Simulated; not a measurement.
# 1T-SnS2 bilayer (AA) in a perpendicular field, part 2 of 2

What dipole does a perpendicular field induce in the 1T-SnS2 bilayer (AA), and does the gap follow? A positive field points along +c.

Plane-wave DFT, PBE-D3(BJ), built-in PAW.

So far, gap along the path (eV): step 3 (single point, field 0, start network) 1.52; step 8 (field 0.2 V/Å) 1.43; step 9 (field -0.2 V/Å) 1.43; step 10 (field 0.3 V/Å) 1.36; step 11 (field -0.3 V/Å) 1.36.

### 12. Single point, field 0.4 V/Å

File input.yaml:

```yaml
crystal:
  lattice:
    - [3.6672631248, 0.0, 0.0]
    - [-1.8336315624, 3.1759430284, 0.0]
    - [0.0, 0.0, 26.7779169991]
  atoms:
    - { symbol: S, position: [0.6666666667, 0.3333333333, 0.3360978376] }
    - { symbol: Sn, position: [0.0, 0.0, 0.39145978] }
    - { symbol: S, position: [0.3333333333, 0.6666666667, 0.4467328466] }
    - { symbol: S, position: [0.6666666667, 0.3333333333, 0.5532671534] }
    - { symbol: Sn, position: [0.0, 0.0, 0.60854022] }
    - { symbol: S, position: [0.3333333333, 0.6666666667, 0.6639021624] }
kpoints:
  mp_grid: { grid: [18, 18, 1] }
  band_path:
    path: [[0, 0, 0], [0.5, 0, 0], [0.33333333, 0.33333333, 0], [0, 0, 0]]
    npoints: 16
hamiltonian:
  xc: pbe
  dispersion: d3bj
scf:
  occupations: { method: fermi_dirac, width: 0.02585 }
  convergence: { dr2_threshold: 1.0e-10 }
efield:
  axis: 3
  dipole_correction: true
  ramp_position: 0.916
  ramp_width: 0.168
  amplitude: 0.4
output:
  write_potential: true
  write_density: true
  volumetric_format: npy
```

On the command line:

```
> dft run input.yaml --threads 4 --pin off --max-ram 8192MiB --backend cpu --events-out ev --progress --plain --runs-dir out
```

Run time: 21 s. Hardware: 4 threads of Arm Neoverse V1, shared host; peak memory 0.78 GiB; 84 s of CPU time.

The dipole is 0.251 e·Å, and the gap 1.283 eV.

### 13. Single point, field -0.4 V/Å

Changes to input.yaml since step 12:

```diff
@@ -28,3 +28,3 @@
   ramp_width: 0.168
-  amplitude: 0.4
+  amplitude: -0.4
 output:
```

It took 21 s on 4 threads; peak memory 0.78 GiB; 83 s of CPU time.

The dipole is -0.251 e·Å, and the gap 1.283 eV.

### 14. Response, atoms held

This step: plane-wave DFT, PBE-D3(BJ), built-in PAW; response to a field along the normal, atoms held.

The dipoles give the slope, and the difference of two potentials shows where the field is screened.

Numbers from this step:

```
equivalent conductor thickness p/(ε₀AE) : 9.738 Å
distance between the outer atoms        : 8.778 Å
```

Dipole of the cell against applied field:

```
applied field (V/Å)  dipole of the cell (e·Å)
             -0.400                    -0.251
             -0.300                    -0.188
             -0.200                    -0.125
             -0.100                   -0.0627
             -0.050                   -0.0313
              0.000                   -6.6e-7
              0.050                    0.0313
              0.100                    0.0627
              0.200                     0.125
              0.300                     0.188
              0.400                     0.251
```

Local field over the applied field, running mean. From the potentials at -0.05 and 0.05 V/Å; running mean over 2.8 Å. The local field over applied field by z:

```
z (Å)  local field over applied field
  4.5                           0.999
  5.0                           0.997
  5.5                           0.990
  6.0                           0.970
  6.5                           0.920
  7.0                           0.819
  7.5                           0.675
  8.0                           0.512
  8.5                           0.349
  9.0                           0.215
  9.5                           0.124
 10.0                          0.0747
 10.5                          0.0576
 11.0                          0.0703
 11.5                           0.105
 12.0                           0.153
 12.5                           0.203
 13.0                           0.240
 13.5                           0.248
 14.0                           0.227
 14.5                           0.181
 15.0                           0.130
 15.5                          0.0875
 16.0                          0.0614
 16.5                          0.0612
 17.0                          0.0922
 17.5                           0.159
 18.0                           0.269
 18.5                           0.419
 19.0                           0.586
 19.5                           0.742
 20.0                           0.870
 20.5                           0.947
 21.0                           0.981
 21.5                           0.994
 22.0                           0.998
 22.5                           0.999
```

Electrons, planar mean, per unit field. Table of induced electron density by z:

| z (Å) | induced electron density (e/Å³ per V/Å) |
| --- | --- |
| 4.5 | 2.8e-6 |
| 5.0 | 9.9e-6 |
| 5.5 | 3.3e-5 |
| 6.0 | 1.1e-4 |
| 6.5 | 3.3e-4 |
| 7.0 | 8.9e-4 |
| 7.5 | 0.00214 |
| 8.0 | 0.00351 |
| 8.5 | 0.00245 |
| 9.0 | 0.00112 |
| 9.5 | 2.1e-4 |
| 10.0 | -9.1e-4 |
| 10.5 | -1.7e-5 |
| 11.0 | 9.7e-4 |
| 11.5 | -1.8e-4 |
| 12.0 | -9.5e-4 |
| 12.5 | -0.00163 |
| 13.0 | -0.00148 |
| 13.5 | 4.8e-4 |
| 14.0 | 0.00186 |
| 14.5 | 0.00120 |
| 15.0 | 8.4e-4 |
| 15.5 | -5.8e-4 |
| 16.0 | -5.8e-4 |
| 16.5 | 4.4e-4 |
| 17.0 | 7.4e-4 |
| 17.5 | -8.7e-4 |
| 18.0 | -0.00138 |
| 18.5 | -0.00328 |
| 19.0 | -0.00303 |
| 19.5 | -0.00149 |
| 20.0 | -5.8e-4 |
| 20.5 | -2.0e-4 |
| 21.0 | -6.5e-5 |
| 21.5 | -2.0e-5 |
| 22.0 | -5.6e-6 |
| 22.5 | -1.6e-6 |

The smaller of the gaps on the path and on the k-mesh, counted as 0 under 0.03 eV. Table of gap by applied field:

| applied field (V/Å) | gap (eV) |
| --- | --- |
| -0.400 | 1.28 |
| -0.300 | 1.36 |
| -0.200 | 1.43 |
| -0.100 | 1.49 |
| -0.050 | 1.51 |
| 0.000 | 1.52 |
| 0.050 | 1.51 |
| 0.100 | 1.49 |
| 0.200 | 1.43 |
| 0.300 | 1.36 |
| 0.400 | 1.28 |

By hand: between -0.05 and 0.05 V/Å the dipole changes by 0.06267 e·Å, a slope of 0.6267 e·Å²/V. A perfect conductor of thickness t has p = ε₀AEt, so t = 180.95 × 0.6267 / 11.647 = 9.74 Å (e/ε₀ = 180.95 V·Å, A in Å²).

The induced dipole is that of a conductor 9.74 Å thick.

### 15. What came out

```yaml
gap_without_field: 1.52 eV
ionisation_energy_upper_face: 6.74 eV
electron_affinity_upper_face: 5.22 eV
equivalent_conductor_thickness_atoms_held: 9.74 Å
```

What this shows: The induced dipole equals that of a perfect conductor 9.74 Å thick, while the outer atoms lie 8.78 Å apart; an out-of-plane ε follows only once a thickness t is chosen, by 1 − 1/ε = 9.74 Å / t. The gap goes from 1.52 eV to 1.28 eV at -0.4 V/Å. With the field reversed the gap is 1.28 eV at 0.4 V/Å. Semilocal functionals give gaps that are too small, and excitons are not included. Spin-orbit coupling is left out, which matters for the bands of elements this heavy.

[Logs are printed without paths, hosts, clocks, repeated set-up lines and the standing remarks that a program may print on its own settings, such as how far it seeks lower states.]

[Hosts, paths, dates, database ids (printed as entryN), source tags and the programs' standing remarks are cut or masked in the printed files.]

[Maps of the electrostatic potential energy from the program leave out the sawtooth potential of an applied field or a dipole correction, so their vacuum need not be flat; planar profiles and work functions include it.]
